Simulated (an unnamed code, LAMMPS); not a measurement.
# Glassy CaAl2SiO6 (130 atoms) in motion, part 3 of 3

Aim: follow glassy CaAl2SiO6 (130 atoms) for a short time with forces from DFT, then look at structure and electrons in the last frame.

unnamed code; Kohn-Sham DFT, PBE, PAW (set soft_2), plane waves.

The cell: 26 Al, 13 Ca, 78 O and 13 Si. The quench rate of 10 K/ps is orders of magnitude faster than experiment. The starting topology of bonds comes from the classical model. Sampling is at Γ alone, for a cell whose shortest periodic width is 12 Å.

So far, density (g/cm³): step 5 (structure statistics late in the run) 2.90.

## 6. Single point at the last frame

The last frame is solved once more, with the analyses that the dynamics left out.

The input, input.yaml:

```yaml
crystal:
  lattice:
    - [11.7561, 0.0, 0.0]
    - [0.0, 11.7561, 0.0]
    - [0.0, 0.0, 11.7561]
  atoms:
    - { symbol: Al, position: [0.25765, 0.36182, 0.46029] }
    - { symbol: Al, position: [0.31923, 0.26277, 0.04034] }
    - { symbol: Al, position: [0.31463, 0.98349, 0.06222] }
    - { symbol: Al, position: [0.11145, 0.5888, 0.48922] }
    - { symbol: Al, position: [0.20941, 0.08153, 0.43683] }
    - { symbol: Al, position: [0.28057, 0.16632, 0.25542] }
    - { symbol: Al, position: [0.56177, 0.29414, 0.93395] }
    - { symbol: Al, position: [0.07469, 0.02312, 0.67719] }
    - { symbol: Al, position: [0.8566, 0.12535, 0.66164] }
    - { symbol: Al, position: [0.72517, 0.63135, 0.15822] }
    - { symbol: Al, position: [0.11662, 0.79332, 0.68956] }
    - { symbol: Al, position: [0.69956, 0.41947, 0.31638] }
    - { symbol: Al, position: [0.97514, 0.45462, 0.111] }
    - { symbol: Al, position: [0.97248, 0.39548, 0.38494] }
    - { symbol: Al, position: [0.07965, 0.87619, 0.95334] }
    - { symbol: Al, position: [0.51862, 0.37393, 0.53884] }
    - { symbol: Al, position: [0.47093, 0.15109, 0.4394] }
    - { symbol: Al, position: [0.48946, 0.73192, 0.5966] }
    - { symbol: Al, position: [0.54519, 0.49924, 0.76107] }
    - { symbol: Al, position: [0.33878, 0.95108, 0.59442] }
    - { symbol: Al, position: [0.5191, 0.22618, 0.19418] }
    - { symbol: Al, position: [0.84377, 0.03374, 0.91326] }
    - { symbol: Al, position: [0.72038, 0.06811, 0.15114] }
    - { symbol: Al, position: [0.08627, 0.29179, 0.64068] }
    - { symbol: Al, position: [0.32302, 0.53479, 0.65362] }
    - { symbol: Al, position: [0.08992, 0.98932, 0.18597] }
    - { symbol: Ca, position: [0.94367, 0.58234, 0.76492] }
    - { symbol: Ca, position: [0.58522, 0.0794, 0.69927] }
    - { symbol: Ca, position: [0.96024, 0.97931, 0.42023] }
    - { symbol: Ca, position: [0.06419, 0.67321, 0.24844] }
    - { symbol: Ca, position: [0.55441, 0.00891, 0.96523] }
    - { symbol: Ca, position: [0.81994, 0.85608, 0.63447] }
    [... 92 atom lines left out ...]
    - { symbol: Si, position: [0.6396, 0.9411, 0.35266] }
    - { symbol: Si, position: [0.77361, 0.37647, 0.67026] }
    - { symbol: Si, position: [0.2158, 0.43198, 0.20772] }
    - { symbol: Si, position: [0.93674, 0.20708, 0.21503] }
    - { symbol: Si, position: [0.45239, 0.81185, 0.20293] }
    - { symbol: Si, position: [0.3006, 0.77446, 0.39974] }
kpoints:
  mp_grid: { grid: [1, 1, 1] }
hamiltonian:
  xc: pbe
scf:
  occupations: { method: fixed }
output:
  forces: true
  stress: true
  populations: true
  dos:
    method: { smearing: { sigma: 0.15 } }
    de: 0.1
    projected: { site_lists: { Al: [Al], Ca: [Ca], O: [O], Si: [Si] } }
  eigenvalues: true
  write_density: true
  write_potential: true
  volumetric_format: npy
  elf: true
```

Run with:

```sh
> dft run input.yaml --threads 4 --pin off --max-ram 8192MiB --backend cpu --events-out ev --progress --plain --runs-dir out
```

Numbers of over 12 decimals in the logs are rounded to 6 here.

The program printed:

```text
[...]
Crystal: 130 atoms, lattice volume = 1624.762 Å³
Basis set: ecut = 420 eV, 31559 PW (Γ), exchange–correlation on 160×160×160 points (8 copies of the dense FFT grid, shifted against one another)
Bands: 494, of which v1, the nominal top of the filled ones, is band 364 counted from 1 (363 counted from 0)
Symmetry: 1 space group operations
[...]
k-points: 1
[...]
SCF iter   1: F=—  HF=-90290.070560 eV  |F-HF|=—  |Δ(HF+E_count)|=         —  Δρ=2.32e-3  dr2=1.35e-1  ethr=1.77e-3  ⟨swp⟩=5.0  Hψ=1739  notcnv=0  defer=128
[...]
SCF iter   9: F=-90290.072117 eV  HF=-90290.072117 eV  |F-HF|=2.31e-8  |Δ(HF+E_count)|=   3.29e-7  Δρ=2.16e-6  dr2=7.29e-8  ethr=1.37e-11  ⟨swp⟩=23.0  Hψ=5263  notcnv=0
SCF 1 converged in 9 iterations: F = -90290.072117 eV  dr2 = 7.29e-8
[...]
SCF converged after 9 iterations
Free energy (F): -90290.072117 eV
[...]
Internal energy: -90290.072117 eV  (E = F + TS)
E sigma→0 (E₀):  -90290.072117 eV
Fermi energy:    5.379332 eV
[...]
--- Forces (eV/Å), atoms counted from 1 ---
  atom   1  Al    -0.54145861    -0.23632237     0.63555455
  atom   2  Al    -1.43464642     1.59311885    -1.86580806
  atom   3  Al    -0.28413067    -0.32284026    -0.11527105
  atom   4  Al     0.29119116     0.05141330    -0.52437708
  atom   5  Al     0.69417711    -0.64079219     1.44282088
  atom   6  Al    -1.62545589     1.33023155    -1.23219954
  atom   7  Al    -0.90510522     0.53597181    -1.07702951
  atom   8  Al     0.34329616    -0.47710660     0.78450504
  atom   9  Al    -1.11601842    -2.51068202     0.49261634
  atom  10  Al     1.48616567    -1.28357077    -1.62768229
  atom  11  Al    -0.49550656    -0.69324868    -0.46456378
  atom  12  Al    -0.40643229    -0.14353831     1.09295027
  atom  13  Al    -1.43418002     1.10068952     1.79664230
  atom  14  Al    -0.49802988    -0.30409308     0.66199287
[...]
atom 129  Si    -0.51041071     1.49473875     1.54744501
  atom 130  Si    -0.22428234    -2.09902645     3.31123988
  max |Σ_I F_I| component: 1.73e-4 eV/Å
--- Stress (GPa, compression-positive) ---
       -0.569767      -0.697377      -1.327553
       -0.697378      -1.020516       0.158640
       -1.327547       0.158642      -0.436763
  P = ⅓ Tr σ = -0.6757 GPa (-6.757 kbar)
--- Band table (eV) ---
[...]
--- Löwdin populations: 130 sites ---
  site symbol       q [e]
     0     Al      1.7320
     1     Al      1.7420
     2     Al      1.6823
[...]
129     Si      2.3167
  spilling = 0.011800 (of n_electrons = 728.000000)
```

The job ended after 72 s (4 threads of Arm Neoverse N1, shared host; peak memory 2.4 GiB; 4.6 min of CPU time).

The run gave:

| Property | Result |
| --- | --- |
| free energy | -90290.0721 eV |
| free energy per atom | -694.5390 eV/atom |
| SCF cycles | 9 |
| pressure | -0.6757 GPa |
| r.m.s. force component | 0.9905 eV/Å |
| longest force | 3.927 eV/Å |
| Fermi energy | 5.379 eV |
| gap (highest filled to lowest empty level) | 3.113 eV |
| spilling of the projection | 0.0118 |

Neighbours are counted within 2.27 Å (O-Al), 2.98 Å (O-Ca), 2.16 Å (O-Si), the cutoffs taken from the dynamics.

Length of the force by element and coordination:

```tsv
element	coordination	atoms	mean length of the force (eV/Å)	spread	least	most
Al	all	26	1.58	0.714	0.445	2.84
Al	4	22	1.52	0.685	0.445	2.79
Al	5	4	1.95	0.756	0.868	2.84
Ca	all	13	0.781	0.311	0.347	1.40
Ca	5	4	0.764	0.377	0.476	1.40
Ca	6	6	0.706	0.219	0.347	1.05
Ca	7	2	1.04	0.343	0.694	1.38
Ca	8	1	0.792	0	0.792	0.792
O	all	78	1.44	0.731	0.138	3.27
O	2	10	1.36	0.850	0.340	3.27
O	3	54	1.42	0.718	0.138	3.17
O	4	14	1.55	0.672	0.708	3.19
Si	all	13	2.54	0.825	1.31	3.93
```

Löwdin charges by element and coordination (they lack the spilled electrons, 0.066 e an atom on average):

```tsv
element	coordination	atoms	mean charge (e)	spread	least	most
Al	all	26	1.27	0.0345	1.20	1.34
Al	4	22	1.27	0.0349	1.20	1.34
Al	5	4	1.27	0.0323	1.23	1.32
Ca	all	13	1.79	0.013	1.77	1.82
Ca	5	4	1.78	0.006	1.77	1.79
Ca	6	6	1.79	0.0087	1.77	1.80
Ca	7	2	1.81	0.0017	1.81	1.82
Ca	8	1	1.81	0	1.81	1.81
O	all	78	-0.887	0.0736	-1.12	-0.731
O	2	10	-0.804	0.0317	-0.865	-0.731
O	3	54	-0.885	0.058	-1.02	-0.784
O	4	14	-0.954	0.0839	-1.12	-0.846
Si	all	13	1.65	0.0441	1.56	1.71
```

States in the cell by windows of 1 eV, zero at the Fermi level; the larger projections on atomic orbitals stand beside the total:

```tsv
from (eV)	to (eV)	total	O p	Al p	O s
-18	-17	49.5	0.5	4.0	37.6
-17	-16	34.3	0.3	2.7	27.4
-16	-15	13.4	0.1	1.3	10.9
-15	-10	0.0	0.0	0.0	0.0
-10	-9	0.4	0.3	0.0	0.0
-9	-8	8.0	5.4	0.1	0.5
-8	-7	14.1	9.8	0.4	0.8
-7	-6	31.4	23.2	1.3	0.9
-6	-5	42.6	32.7	2.5	1.2
-5	-4	61.0	49.3	4.5	1.6
-4	-3	80.1	69.0	4.5	1.6
-3	-2	92.5	84.6	2.8	1.0
-2	-1	94.6	89.1	1.4	0.6
-1	0	42.1	40.1	0.6	0.2
0	1	1.3	1.2	0.0	0.0
1	2	0.0	0.0	0.0	0.0
2	3	0.3	0.0	0.0	0.1
3	4	1.8	0.1	0.1	0.5
4	5	13.6	1.8	2.0	1.4
```

With fixed occupations the program's Fermi level is the highest filled level; weight inside the gap is the broadening of levels at its edges.

Between -26 and -18 eV lie 137 more states.

The levels nearest the highest filled one (over half full), pooled over k-points and spins:

```tsv
level less the highest filled one (eV)	occupation
-0.481	2
-0.441	2
-0.353	2
-0.217	2
-0.143	2
0	2
3.11	0
4.23	0
4.37	0
4.58	0
4.75	0
4.81	0
```

Electrostatic potential energy in the ac plane at fractional y = 0.065, with atoms of Al and Ca and O and Si within 0.2 Å of it. With pseudopotentials it is smooth inside the atoms' cores, unlike the true potential.

Values in eV, 13 rows by 16 columns, each cell a mean:
```
  9   8   8   7   6   7   8   4 -14 -14   4   8   0  -8  -4   8
  9   5  -5  -6 -22  -7   8   8   4   4   7   9   0  -7  -5   7
  8  -2 -22 -14 -31 -16   6   9   5   0   5   8 -12  -1   7   9
 -2  -7   0   5   1 -26 -18   7 -14 -32 -14   6  -4  -3   2   6
 -4  -8   0   8   9   0   2   7  -6 -21  -6   7   6  -6  -4   5
  6 -20  -7   8   8   3   6   9   7   6   8  10  -6 -16   7   8
  7 -11 -11  -6  -2 -27 -19   5   6   1   8  10   5   3   8   6
  5   6  -6  -5  -5   3   4   3   0 -30  -7   8   7   8   5   1
  8   8   1 -10   4   8  10   9   9   5   7   8   9  10   9   7
  8   5  -3 -14   4   6  10  11  11  10   7   4   7  10  10  10
  3  -2   3   7   6   7  10  11  11   7  -2  -5  -6   7  10  10
  6   6   7   8   4  -1   8  10   9  -2  -1  -5  -4   7  10  11
 10   9   9   8   3   2   7   6  -1  -1   6   7   7   7   8  10
```
Columns run along a (11.8 Å; values clipped at the 3rd and 97th percentile), rows up along c (11.8 Å). Atoms in or near the plane, at fractional coordinates: Al at (0.21, 0.44), Al at (0.72, 0.15), Ca at (0.59, 0.70), O at (0.10, 0.54), O at (0.59, 0.42), O at (0.36, 0.49), O at (0.36, 0.71), Si at (0.28, 0.83).

ELF in the ac plane at fractional y = 0.065, with atoms of Al and Ca and O and Si within 0.2 Å of it. It is the smooth field of the valence electrons, not physical close to the nuclei.

Values, 13 rows by 16 columns, each cell a mean:
```
0.02 0.04 0.08 0.05 0.12 0.21 0.15 0.10 0.65 0.66 0.09 0.29 0.33 0.06 0.09 0.07
0.07 0.56 0.70 0.40 0.17 0.29 0.15 0.05 0.18 0.16 0.04 0.16 0.37 0.16 0.09 0.06
0.11 0.67 0.75 0.62 0.26 0.50 0.40 0.10 0.18 0.25 0.09 0.54 0.79 0.70 0.20 0.04
0.40 0.20 0.41 0.21 0.53 0.66 0.75 0.31 0.57 0.83 0.56 0.34 0.71 0.66 0.20 0.31
0.30 0.23 0.31 0.08 0.26 0.58 0.52 0.13 0.42 0.75 0.44 0.10 0.33 0.38 0.20 0.29
0.45 0.73 0.74 0.27 0.22 0.49 0.43 0.12 0.03 0.08 0.04 0.35 0.78 0.78 0.51 0.07
0.37 0.73 0.73 0.19 0.58 0.67 0.73 0.34 0.36 0.67 0.49 0.15 0.59 0.67 0.24 0.06
0.07 0.18 0.20 0.09 0.28 0.60 0.55 0.20 0.69 0.67 0.75 0.15 0.04 0.08 0.08 0.19
0.06 0.18 0.68 0.74 0.37 0.07 0.09 0.07 0.26 0.53 0.34 0.14 0.11 0.10 0.40 0.29
0.12 0.22 0.71 0.77 0.53 0.09 0.11 0.06 0.03 0.07 0.11 0.42 0.32 0.05 0.17 0.15
0.69 0.50 0.21 0.24 0.21 0.32 0.13 0.03 0.36 0.62 0.40 0.08 0.09 0.11 0.06 0.33
0.72 0.43 0.09 0.08 0.54 0.79 0.47 0.06 0.52 0.77 0.50 0.13 0.19 0.11 0.04 0.41
0.13 0.06 0.10 0.08 0.27 0.44 0.24 0.04 0.29 0.31 0.12 0.49 0.52 0.15 0.04 0.05
```
Columns run along a (11.8 Å), rows up along c (11.8 Å). Atoms in or near the plane, at fractional coordinates: Al at (0.21, 0.44), Al at (0.72, 0.15), Ca at (0.59, 0.70), O at (0.10, 0.54), O at (0.59, 0.42), O at (0.36, 0.49), O at (0.36, 0.71), Si at (0.28, 0.83).

Mean Löwdin charges: Al +1.27, Ca +1.79, O -0.89, Si +1.65 e (they miss 1.2 % of the electrons, so they add up to more than the cell's charge).

The surroundings of O74, which has 2 bonded neighbours where the commonest count for O is 3, nearest first, numbered as they follow in the input and with coordinates relative to it.

```tsv
atom	x	y	z	distance (Å)	bonds	Löwdin charge (e)	Fx	Fy	Fz (eV/Å)
O74	0.00	0.00	0.00	0.00	2	-0.86	-0.15	0.22	-0.21
Al24	0.67	-0.59	1.47	1.72	4	1.24	0.57	0.01	0.00
Al14	-0.67	0.63	-1.54	1.79	4	1.30	-0.50	-0.30	0.66
Al1	2.68	0.23	-0.66	2.77	5	1.27	-0.54	-0.24	0.64
O106	-0.42	2.35	-1.43	2.79	3	-0.92	1.58	1.33	0.50
O82	2.48	-0.62	1.15	2.81	3	-0.94	-1.94	0.13	-0.56
O66	-2.46	0.33	-1.48	2.89	3	-0.93	0.06	0.01	-0.95
O41	1.78	1.02	-2.09	2.93	2	-0.79	0.24	0.15	0.89
O101	-0.36	-2.21	2.05	3.03	3	-0.86	0.71	1.30	0.41
Al4	0.96	2.90	-0.32	3.07	4	1.26	0.29	0.05	-0.52
```

The column of bonds counts only the pairs O-Al within 2.27 Å, O-Ca within 2.98 Å, O-Si within 2.16 Å; other neighbours, such as metal atoms beside each other in a compound, aren't counted, and periodic images can show an atom twice.

## 7. What came out

```yaml
mean_temperature_second_half: 609.2 K
temperature_swing_second_half: 37.75 K
slope_of_the_conserved_energy_against_time_by_least_squares: -0.057 meV/atom/ps
free_energy_per_atom: -694.5390 eV/atom
pressure: -0.6757 GPa
r_m_s_force_component: 0.9905 eV/Å
spacing_of_highest_filled_and_lowest_empty_level: 3.113 eV
wall_time_of_the_3_dft_runs: 65 min
```

What this shows: Over the second half of 170 fs the temperature averages 609 K with swings of 38 K r.m.s. The conserved energy stays within 0.12 meV/atom, peak to peak. The count of bonds goes from 241 in the first frame to 238 in the last, by one set of cutoffs: 9 pairs passed out of them and 6 came within. The run spans 0.17 ps, too short for its means to be equilibrium values. By these cutoffs 85 % of Al atoms have 4, 46 % of Ca atoms have 6, 69 % of O atoms have 3 and all Si atoms have 4 bonded neighbours. 69 % of the oxygens bridge two formers (Si and Al) and 13 % are non-bridging; 18 % join three. Between filled and empty levels lie 3.11 eV (at Γ alone); a semilocal functional tends to put such gaps too low. In a disordered cell it changes from sample to sample, and tail or defect levels can set it.

**Limits.** The starting topology of bonds comes from the classical model; in DFT 9 of its 241 bonded pairs passed out of the cutoffs and 6 came within them. The pressure of a single frame lacks the kinetic term, about 0.67 GPa here.

Calculation beside experiment:

```tsv
quantity	measured	this cell	difference	method of the measurement
nearest Si–O distance	1.6 Å	1.66 Å	+3.7 %	high-energy XRD, Gaussian fit to PDF
nearest Al–O distance	1.75 Å	1.8 Å	+2.9 %	high-energy XRD, Gaussian fit to PDF
number of O about Al	3.95	4.15	+5.2 %	high-energy XRD, Gaussian fit to PDF
nearest Ca–O distance	2.34 Å	2.37 Å	+1.3 %	high-energy XRD, Gaussian fit to PDF
number of O about Ca	5.3	6	+13.2 %	high-energy XRD, Gaussian fit to PDF
```

The cell differs from the measured distances by up to 3.7 % and neighbour counts by up to 13.2 %. Distances of this cell are positions of the first main peak of g(r), or bond means where the peak is narrow; means over all bonds within a cutoff lie farther out for broad shells. The network comes from the model that made the cell; in DFT 9 of its 241 bonded pairs passed out of the cutoffs and 6 came within them. Our coordination numbers hang on a cutoff, and experiments count neighbours in their own ways.

[Logs are printed without paths, hosts, clocks, repeated set-up lines and the standing remarks that a program may print on its own settings, such as how far it seeks lower states.]

[Hosts, paths, dates, database ids (printed as entryN), source tags and the programs' standing remarks are cut or masked in the printed files.]
